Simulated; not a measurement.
# GaAs monolayer: modes against uniaxial strain along the armchair direction, normal to a, with the width clamped, part 2 of 3

Aim: how do the optical modes of GaAs monolayer shift and split under this strain?

DFT PBEsol, scalar-relativistic, plane waves, PAW; PAW set soft_1.

So far: The starting structure; Bringing the structure to rest.

**3. Tight relaxation**

Phonons need small forces and stress, so the relaxation is finished with tight tolerances on 9×9×1 k points.

input.yaml reads:

```yaml
crystal:
  lattice:
    - [3.9909773908, 0.0, 0.0]
    - [-1.9954886954, 3.4562878063, 0.0]
    - [0.0, 0.0, 24.9]
  atoms:
    - { symbol: Ga, position: [0.3333333333, 0.6666666667, 0.4128351893] }
    - { symbol: As, position: [0.6666666667, 0.3333333333, 0.3903776621] }
  periodic: [true, true, false]
kpoints:
  mp_grid: { grid: [9, 9, 1] }
hamiltonian:
  xc: pbesol
  pseudopotentials: { kind: paw, paw: { folder: soft_1 }, xc_functional: pbe }
scf:
  occupations: { method: fixed }
output:
  forces: true
  stress: true
  eigenvalues: true
  write_density: true
  write_potential: true
  elf: true
  volumetric_format: npy
relax:
  adjacent_minimum: "off"
  f_tol: 0.001
  max_steps: 60
  cell: { stress_2d_tol: 0.002 }
```

Started as:

```console
$ dft run input.yaml --threads 4 --pin off --max-ram 16384MiB --backend cpu --events-out ev --progress --plain --runs-dir out
```

Numbers of over 12 decimals in the logs are rounded to 6 here.

The program printed:

```text
[...]
Crystal: 2 atoms, lattice volume = 343.470 Å³
Basis set: ecut = 420 eV, 6779 PW (Γ), exchange–correlation on 54×54×360 points (8 copies of the dense FFT grid, shifted against one another)
Bands: 18, of which v1, the nominal top of the filled ones, is band 14 counted from 1 (13 counted from 0)
Symmetry: 6 space group operations
[...]
k-points: 12 of 81 (time reversal used)
[...]
° read free of the cell's end (the report's vacuum.weakly_bound_levels)
--- Relaxed structure (2 steps of the walk, 2 accepted, 1 SCFs on fresh bases) ---
[...]
cell:  # Å, volume = 343.4581 Å³
    - [3.990910, 0, 0]
    - [-1.995455, 3.456229, 0]
    - [0, 0, 24.9]
  atoms:
    - { symbol: Ga, position: [0.333333, 0.666667, 0.412836] }
    - { symbol: As, position: [0.666667, 0.333333, 0.390377] }
[key lines of the parts left out:]
SCF converged after 10 iterations
Free energy (F): -8555.894308 eV
Fermi energy:    -5.256991 eV
P = ½ c Tr σ = -0.0009 N/m
```

Elapsed: 8.8 s, on 4 threads of Arm Neoverse V1, shared host; peak memory 0.6 GiB.

Little changed from the start: no atom moved by 0.005 Å and no cell edge by 0.1 %.

Electrostatic potential energy in the ac plane at fractional y = 0.333, with atoms of As within 0.2 Å of it. With pseudopotentials it is smooth inside the atoms' cores, unlike the true potential.

Ten even steps from '_' (-8.8 eV) to '@' (0.4 eV), each cell a mean:
```
@@@@@@@@@@@@@@@@@@@@@@@@@@@@
@@@@@@@@@@@@@@@@@@@@@@@@@@@@
@@@@@@@@@@@@@@@@@@@@@@@@@@@@
@@@@@@@@@@@@@@@@@@@@@@@@@@@@
@@@@@@@@@@@@@@@@@@@@@@@@@@@@
@@@@@@@@@@@@@@@@@@@@@@@@@@@@
@@@@@@@@@@@@@@@@@@@@@@@@@@@@
@@@@@@@@@@@@@@@@@@@@@@@@@@@@
@@@@@@@@@@@@@@@@@@@@@@@@@@@@
@@@@@@@@@@@@@@@@@@@@@@@@@@@@
@@@@@@@@@@@@@@@@@@@@@@@@@@@@
@@@@@@@@@@@@@@@@@@@@@@@@@@@@
%%%%%%%%%%%%@@@@@@@@@@@@@@%%
++======++++++----::::--==++
====--====::____++@@##..____
%%%%%%%%%%##++--::::::--==**
@@@@@@@@@@@@@@@@@@@@@@@@@@@@
@@@@@@@@@@@@@@@@@@@@@@@@@@@@
@@@@@@@@@@@@@@@@@@@@@@@@@@@@
@@@@@@@@@@@@@@@@@@@@@@@@@@@@
@@@@@@@@@@@@@@@@@@@@@@@@@@@@
@@@@@@@@@@@@@@@@@@@@@@@@@@@@
@@@@@@@@@@@@@@@@@@@@@@@@@@@@
@@@@@@@@@@@@@@@@@@@@@@@@@@@@
```
Columns run along a (4.0 Å; values clipped at the 3rd and 97th percentile), rows up along c (24.9 Å). Atoms in or near the plane, at fractional coordinates: As at (0.67, 0.39).

ELF in the ac plane at fractional y = 0.333, with atoms of As within 0.2 Å of it. It is the smooth field of the valence electrons, not physical close to the nuclei.

Values, 24 rows by 14 columns, each cell a mean:
```
0.00 0.00 0.00 0.00 0.00 0.00 0.00 0.00 0.00 0.00 0.00 0.00 0.00 0.00
0.00 0.00 0.00 0.00 0.00 0.00 0.00 0.00 0.00 0.00 0.00 0.00 0.00 0.00
0.00 0.00 0.00 0.00 0.00 0.00 0.00 0.00 0.00 0.00 0.00 0.00 0.00 0.00
0.00 0.00 0.00 0.00 0.00 0.00 0.00 0.00 0.00 0.00 0.00 0.00 0.00 0.00
0.00 0.00 0.00 0.00 0.00 0.00 0.00 0.00 0.00 0.00 0.00 0.00 0.00 0.00
0.00 0.00 0.00 0.00 0.00 0.00 0.00 0.00 0.00 0.00 0.00 0.00 0.00 0.00
0.00 0.00 0.00 0.00 0.00 0.00 0.00 0.00 0.00 0.00 0.00 0.00 0.00 0.00
0.00 0.00 0.00 0.00 0.00 0.00 0.00 0.00 0.00 0.00 0.00 0.00 0.00 0.00
0.00 0.00 0.00 0.00 0.00 0.00 0.00 0.00 0.00 0.00 0.00 0.00 0.00 0.00
0.00 0.00 0.00 0.00 0.00 0.00 0.00 0.00 0.00 0.00 0.00 0.00 0.00 0.00
0.00 0.00 0.00 0.00 0.00 0.00 0.00 0.00 0.00 0.00 0.00 0.00 0.00 0.00
0.02 0.02 0.02 0.02 0.02 0.03 0.04 0.05 0.07 0.07 0.07 0.06 0.04 0.03
0.20 0.18 0.16 0.17 0.19 0.23 0.27 0.32 0.34 0.36 0.35 0.33 0.29 0.25
0.46 0.36 0.32 0.34 0.42 0.55 0.61 0.61 0.59 0.56 0.57 0.60 0.62 0.58
0.53 0.35 0.26 0.30 0.46 0.64 0.67 0.52 0.27 0.15 0.20 0.43 0.64 0.67
0.37 0.17 0.09 0.12 0.29 0.55 0.70 0.76 0.76 0.75 0.76 0.77 0.73 0.63
0.08 0.03 0.01 0.02 0.06 0.18 0.33 0.48 0.55 0.59 0.57 0.51 0.39 0.24
0.00 0.00 0.00 0.00 0.00 0.01 0.03 0.06 0.08 0.10 0.09 0.07 0.04 0.02
0.00 0.00 0.00 0.00 0.00 0.00 0.00 0.00 0.00 0.00 0.00 0.00 0.00 0.00
0.00 0.00 0.00 0.00 0.00 0.00 0.00 0.00 0.00 0.00 0.00 0.00 0.00 0.00
0.00 0.00 0.00 0.00 0.00 0.00 0.00 0.00 0.00 0.00 0.00 0.00 0.00 0.00
0.00 0.00 0.00 0.00 0.00 0.00 0.00 0.00 0.00 0.00 0.00 0.00 0.00 0.00
0.00 0.00 0.00 0.00 0.00 0.00 0.00 0.00 0.00 0.00 0.00 0.00 0.00 0.00
0.00 0.00 0.00 0.00 0.00 0.00 0.00 0.00 0.00 0.00 0.00 0.00 0.00 0.00
```
Columns run along a (4.0 Å), rows up along c (24.9 Å). Atoms in or near the plane, at fractional coordinates: As at (0.67, 0.39).

Valence density in the ac plane at fractional y = 0.333, with atoms of As within 0.2 Å of it. It is the smooth field of the valence electrons, not physical close to the nuclei.

Values in e/Å³, 24 rows by 14 columns, each cell a mean:
```
 0  0  0  0  0  0  0  0  0  0  0  0  0  0
 0  0  0  0  0  0  0  0  0  0  0  0  0  0
 0  0  0  0  0  0  0  0  0  0  0  0  0  0
 0  0  0  0  0  0  0  0  0  0  0  0  0  0
 0  0  0  0  0  0  0  0  0  0  0  0  0  0
 0  0  0  0  0  0  0  0  0  0  0  0  0  0
 0  0  0  0  0  0  0  0  0  0  0  0  0  0
 0  0  0  0  0  0  0  0  0  0  0  0  0  0
 0  0  0  0  0  0  0  0  0  0  0  0  0  0
 0  0  0  0  0  0  0  0  0  0  0  0  0  0
 0  0  0  0  0  0  0  0  0  0  0  0  0  0
 0  0  0  0  0  0  0  0  0  0  0  0  0  0
 0  0  0  0  0  0  0  0  0  0  0  0  0  0
 0  0  0  0  0  0  0  0  0  1  0  0  0  0
 0  0  0  0  0  0  1  2 10 22 15  4  1  0
 0  0  0  0  0  0  0  0  1  1  1  0  0  0
 0  0  0  0  0  0  0  0  0  0  0  0  0  0
 0  0  0  0  0  0  0  0  0  0  0  0  0  0
 0  0  0  0  0  0  0  0  0  0  0  0  0  0
 0  0  0  0  0  0  0  0  0  0  0  0  0  0
 0  0  0  0  0  0  0  0  0  0  0  0  0  0
 0  0  0  0  0  0  0  0  0  0  0  0  0  0
 0  0  0  0  0  0  0  0  0  0  0  0  0  0
 0  0  0  0  0  0  0  0  0  0  0  0  0  0
```
Columns run along a (4.0 Å), rows up along c (24.9 Å). Atoms in or near the plane, at fractional coordinates: As at (0.67, 0.39).

The largest force component left is 0.079 meV/Å, within the tolerances set.

**4. Zone-centre response at rest**

The force constants come from the linear response of the density to a displacement.

The modes at rest are the reference of the series.

input.yaml, the sections that differ from step 3:

```yaml
crystal:
  lattice:
    - [3.9909098697, 0.0, 0.0]
    - [-1.9954549348, 3.4562293313, 0.0]
    - [0.0, 0.0, 24.9]
  atoms:
    - { symbol: Ga, position: [0.3333333333, 0.6666666667, 0.4128359715] }
    - { symbol: As, position: [0.6666666667, 0.3333333333, 0.3903768799] }
  periodic: [true, true, false]
output:
  eigenvalues: true
phonons:
  method: dfpt
# kpoints, hamiltonian, scf: as in step 3
# relax: removed
```

The program printed:

```text
[...]
Crystal: 2 atoms, lattice volume = 343.458 Å³
Basis set: ecut = 420 eV, 6779 PW (Γ), exchange–correlation on 54×54×360 points (8 copies of the dense FFT grid, shifted against one another)
Bands: 18, of which v1, the nominal top of the filled ones, is band 14 counted from 1 (13 counted from 0)
Symmetry: 6 space group operations
k-points: 25 of 81 (irreducible under 2 space group operations, time reversal used)
[...]
SCF iter   1: F=—  HF=-8556.208372 eV  |F-HF|=—  |Δ(HF+E_count)|=         —  Δρ=1.44e-2  dr2=1.20e0  ethr=3.10e-3  ⟨swp⟩=5.7  Hψ=2206  notcnv=0  defer=45
[...]
SCF iter  11: F=-8555.894308 eV  HF=-8555.894308 eV  |F-HF|=3.64e-11  |Δ(HF+E_count)|=  2.29e-10  Δρ=5.51e-8  dr2=1.88e-11  ethr=1.00e-12  ⟨swp⟩=18.3  Hψ=4055  notcnv=0
SCF 1 converged in 11 iterations: F = -8555.894308 eV  dr2 = 1.88e-11
[...]
DFPT response loops at Γ: preconditioner auto → none (the input reference at scf.mixing.eps_inf says where Resta's filter doesn't serve); β = 0.50; Broyden in place of MSR1
SCF converged after 11 iterations
Free energy (F): -8555.894308 eV
[...]
Internal energy: -8555.894308 eV  (E = F + TS)
E sigma→0 (E₀):  -8555.894308 eV
Fermi energy:    -5.256995 eV
[...]
--- Band table (eV; the first three rows and the last of 25) ---
  k-point 0: bands = [... 10 lower, -16.5352, -7.7706, -5.3704, -5.3704, -3.9828, -1.7371 (-1.7371°), -0.1935, -0.1916]
  k-point 1: bands = [... 10 lower, -16.4157, -7.8348, -6.4668, -5.6133, -2.9743, -1.6007 (-1.6008°), -0.3537, -0.0361]
  k-point 2: bands = [... 10 lower, -16.0714, -8.8159, -6.8370, -6.1140, -2.5786, -1.6032 (-1.6032°), 0.0733, 0.4186]
  k-point 24: bands = [... 10 lower, -15.2981, -10.5376, -7.6932, -6.0184, -2.6649, -0.2217 (-0.2217°), 0.2132, 1.1358]
  ° read free of the cell's end (the report's vacuum.weakly_bound_levels)
--- Phonons (Γ-DFPT): 4 representative perturbations + reference, on 25 of 81 k-points (Σ response iterations 15) ---
  k mesh reduced under 2 symmetry operations, with k and −k counted as one. Each operation leaves every solved perturbation unchanged. A smaller set is not used because it would not reduce the number of displacements times k-points to solve
  ASR residual: 1.196e-4 → 0.000e0 eV/Å²; symmetrization residual: 1.314e-5 eV/Å²
  ASR residual per site (eV/Å²): 1.20e-4 3.49e-5
  Γ frequencies (cm⁻¹): 0.00 0.00 0.00 139.66 293.64 293.64
  non-analytic LO–TO correction: not included (Born effective charges unavailable; polar crystals: no LO–TO splitting at Γ)
```

Wall time 25 s (4 threads); peak memory 1 GiB.

The column dr2 measures how far the density is from self-consistency, as an energy; F and HF (Harris–Foulkes) agree once it is small.

This step gave:

- sum-rule residual before enforcement: 1.20e-4 eV/Å²
- point group: 3m
- highest optical mode at the zone centre (no LO-TO term): 293.6 cm⁻¹
- lowest optical zone-centre mode: 139.7 cm⁻¹

Without the LO-TO term. Patterns of degenerate modes are one choice out of their space. Modes at Γ, with each element's share of the kinetic energy:

```csv
mode,frequency (cm⁻¹),symmetry,Ga %,As %
1,0.0,acoustic,48,52
2,0.0,acoustic,48,52
3,0.0,acoustic,48,52
4,139.7,A1,52,48
5,293.6,E,52,48
6,293.6,E,52,48
```

Displacements in mode 4 (139.7 cm⁻¹), the largest set to 1:
```
Ga1  0.00  0.00  1.00
As2  0.00  0.00 -0.93
```

Displacements in mode 6 (293.6 cm⁻¹), the largest set to 1:
```
Ga1  0.00  1.00  0.00
As2  0.00 -0.93  0.00
```

Before it was imposed, the acoustic sum rule was missed by 1.2e-4 eV/Å². Small misses are needed for a sound result but don't prove that mesh and cutoff are converged. The lowest optical mode is real, 140 cm⁻¹.

**5. A member of the series: uniaxial strain of +5 % along the armchair direction, normal to a, with the width clamped**

The cell takes a uniaxial strain of +5 % along the armchair direction, normal to a, with the width clamped. The cell is held, and the atoms relax in it.

input.yaml, the sections that differ from step 4:

```yaml
crystal:
  lattice:
    - [3.9909098697, 0.0, 0.0]
    - [-1.9954549348, 3.6290407979, 0.0]
    - [0.0, 0.0, 24.9]
  atoms:
    - { symbol: Ga, position: [0.3352051527, 0.6704103054, 0.412052572] }
    - { symbol: As, position: [0.6647948473, 0.3295896946, 0.3911602794] }
  periodic: [true, true, false]
scf:
  occupations: { method: gaussian, width: 0.02 }
output:
  forces: true
  stress: true
  eigenvalues: true
relax:
  adjacent_minimum: "off"
  f_tol: 0.001
  max_steps: 60
# kpoints, hamiltonian: as in step 4
# phonons: removed
```

The program printed:

```text
[...]
--- Relaxed structure (4 steps of the walk, 4 accepted, 0 SCFs on fresh bases) ---
  F+E_penalty+E_count = -8555.83959535 eV   max|allowed force component| = 1.301e-4 eV/Å
  cell:  # Å, volume = 360.6311 Å³
    - [3.9909098697, -2.7492839059932535e-11, 0.0]
    - [-1.995454934825, 3.629041, 0.0]
    - [0.0, 0.0, 24.9]
  atoms:
    - { symbol: Ga, position: [0.335558, 0.671115, 0.411910] }
    - { symbol: As, position: [0.664442, 0.328885, 0.391303] }
[key lines of the parts left out:]
SCF converged after 3 iterations
Free energy (F): -8555.839595 eV
Fermi energy:    -4.938840 eV
P = ½ c Tr σ = -1.6063 N/m
```

Wall time 17 s (4 threads); peak memory 0.68 GiB.

Hardly anything moved in the relaxation; the energy changed by under 0.2 meV an atom.

This step gave:

```
gap on the k-mesh : 0.6389 eV
area per atom     : 7.242 Å²
```

The largest force component left is 0.13 meV/Å.

**6. Modes of this member: uniaxial strain of +5 % along the armchair direction, normal to a, with the width clamped**

The zone-centre modes follow for uniaxial strain of +5 % along the armchair direction, normal to a, with the width clamped.

input.yaml, the sections that differ from step 5:

```yaml
crystal:
  lattice:
    - [3.9909098697, 0.0, 0.0]
    - [-1.9954549348, 3.6290407979, 0.0]
    - [0.0, 0.0, 24.9]
  atoms:
    - { symbol: Ga, position: [0.3355575366, 0.6711150732, 0.41191027] }
    - { symbol: As, position: [0.6644424634, 0.3288849268, 0.3913025814] }
  periodic: [true, true, false]
scf:
  occupations: { method: fixed }
output:
  eigenvalues: true
phonons:
  method: dfpt
# kpoints, hamiltonian: as in step 5
# relax: removed
```

The program printed:

```text
zone centre: on kpoints.mp_grid the ground state, and the responses unless they are solved on pairs of k-points, stand on 25 of the mesh's 81 k-points, reduced under 2 symmetry operations, with k and −k counted as one. Each operation leaves every solved displacement unchanged or reverses it
[...]
Crystal: 2 atoms, lattice volume = 360.631 Å³
Basis set: ecut = 420 eV, 7021 PW (Γ), exchange–correlation on 60×60×360 points (8 copies of the dense FFT grid, shifted against one another)
Bands: 18, of which v1, the nominal top of the filled ones, is band 14 counted from 1 (13 counted from 0)
Symmetry: 2 space group operations
k-points: 25 of 81 (time reversal used)
[...]
SCF iter   1: F=—  HF=-8556.131375 eV  |F-HF|=—  |Δ(HF+E_count)|=         —  Δρ=1.38e-2  dr2=1.13e0  ethr=3.10e-3  ⟨swp⟩=5.4  Hψ=2191  notcnv=0  defer=47
[...]
SCF iter  11: F=-8555.839595 eV  HF=-8555.839595 eV  |F-HF|=6.00e-11  |Δ(HF+E_count)|=  8.35e-10  Δρ=9.58e-8  dr2=5.92e-11  ethr=1.00e-12  ⟨swp⟩=18.0  Hψ=3972  notcnv=0
SCF 1 converged in 11 iterations: F = -8555.839595 eV  dr2 = 5.92e-11
[...]
SCF converged after 11 iterations
Free energy (F): -8555.839595 eV
[...]
Internal energy: -8555.839595 eV  (E = F + TS)
E sigma→0 (E₀):  -8555.839595 eV
Fermi energy:    -5.258527 eV
[...]
--- Band table (eV; the first three rows and the last of 25) ---
  k-point 0: bands = [... 10 lower, -16.3809, -7.6548, -5.7768, -5.3979, -4.6196, -1.6604 (-1.6605°), -0.5382, -0.3390]
  k-point 1: bands = [... 10 lower, -16.2786, -7.8844, -6.6924, -5.5982, -3.4673, -1.5632 (-1.5632°), -0.7025, -0.0252]
  k-point 2: bands = [... 10 lower, -15.9862, -9.0754, -6.7646, -6.0198, -2.7115, -1.6298 (-1.6297°), -0.2902, 0.3146]
  k-point 24: bands = [... 10 lower, -15.2100, -10.5753, -7.7371, -5.9086, -2.7528, -1.0703, -0.2630, 0.9349]
  ° read free of the cell's end (the report's vacuum.weakly_bound_levels)
[...]
ASR residual: 1.427e-4 → 0.000e0 eV/Å²; symmetrization residual: 1.067e-5 eV/Å²
  ASR residual per site (eV/Å²): 7.04e-5 1.43e-4
  Γ frequencies (cm⁻¹): 0.00 0.00 0.00 131.01 264.73 274.29
[...]
```

The job ended after 32 s (4 threads; peak memory 1.1 GiB; 2 min of CPU time).

Numbers from this step:

```
sum-rule residual before enforcement                    : 1.43e-4 eV/Å²
point group                                             : m
highest optical mode at the zone centre (no LO-TO term) : 274.3 cm⁻¹
lowest optical zone-centre mode                         : 131.0 cm⁻¹
```

Without the LO-TO term. Patterns of degenerate modes are one choice out of their space. Modes at Γ, with each element's share of the kinetic energy:

```csv
mode,frequency (cm⁻¹),symmetry,Ga %,As %
1,0.0,acoustic,48,52
2,0.0,acoustic,48,52
3,0.0,acoustic,48,52
4,131.0,A',52,48
5,264.7,A',52,48
6,274.3,A'',52,48
```

The lowest optical mode is real, 131 cm⁻¹, and the highest lies at 274.3 cm⁻¹.

For the highest optical mode at the zone centre (no LO-TO term), step 4 gave 294 cm⁻¹; this run, with strain 5 %, gives 274 cm⁻¹ (-7 %).

[end of part 2 of 3]

[Logs are printed without paths, hosts, clocks, repeated set-up lines and the standing remarks that a program may print on its own settings, such as how far it seeks lower states.]

[Hosts, paths, dates, database ids (printed as entryN), source tags and the programs' standing remarks are cut or masked in the printed files.]
